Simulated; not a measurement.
# Calculated records

```cif
data_zr2sno
_symmetry_space_group_name_H-M 'P 1'
_symmetry_Int_Tables_number 1
_cell_length_a 3.2815
_cell_length_b 3.2815
_cell_length_c 40.7830
_cell_angle_alpha 90.000
_cell_angle_beta 90.000
_cell_angle_gamma 120.000
_cell_volume 380.33
loop_
_atom_site_label
_atom_site_type_symbol
_atom_site_fract_x
_atom_site_fract_y
_atom_site_fract_z
_atom_site_occupancy
S1 S 0.33333 0.66667 0.43646 1
Zr2 Zr 0.66667 0.33333 0.47588 1
N3 N 0.00000 0.00000 0.50894 1
Zr4 Zr 0.33333 0.66667 0.54049 1
O5 O 0.66667 0.33333 0.56354 1
_calc_subject 'The Zr2NOS MXene monolayer between two gates'
_calc_method 'plane-wave DFT, PBEsol-D3(BJ), built-in PAW (and 1 further level or step)'
_calc_program 'unnamed code'
_calc_settings_of_one_run 'cutoff 420 eV, 42×42×1 k-mesh, Fermi-Dirac occupations, smearing width 0.05 eV, 1 layers, stack Zr2NOS MXene monolayer, gates two, alike, added electrons 0, PAW set soft 2, distance from the layer to a gate 4 Å'
_calc_cost '9 runs, 22 min in all on 4 threads of Intel Xeon Platinum 8259CL at 2.50GHz (Skylake/Cascade Lake), shared host (the runs of this entry)'
_calc_notes 'The program’s warnings: xc potential rough in thin density. The first relaxation ran with spin and lost its moment, and the later runs have none; other magnetic states were not tried. Spin-orbit coupling is left out. The MXene’s terminations sit over the metal atoms of its far layer; the site over carbon or nitrogen, which some compounds prefer, was not run.'
_calc_gap_with_uncharged_gates 'none'
_calc_gate_voltage_at_6x1e13_holes_per_cm2 '-1.81 V'
_calc_gate_voltage_at_6x1e13_electrons_per_cm2 '+1.79 V'
_calc_total_capacitance_near_4x1e13_holes_per_cm2 '5.31 µF/cm²'
```

[Logs are printed without paths, hosts, clocks, repeated set-up lines and the standing remarks that a program may print on its own settings, such as how far it seeks lower states.]

[Hosts, paths, dates, database ids (printed as entryN), source tags and the programs' standing remarks are cut or masked in the printed files.]

[Maps of the electrostatic potential energy from the program leave out the sawtooth potential of an applied field or a dipole correction, so their vacuum need not be flat; planar profiles and work functions include it.]
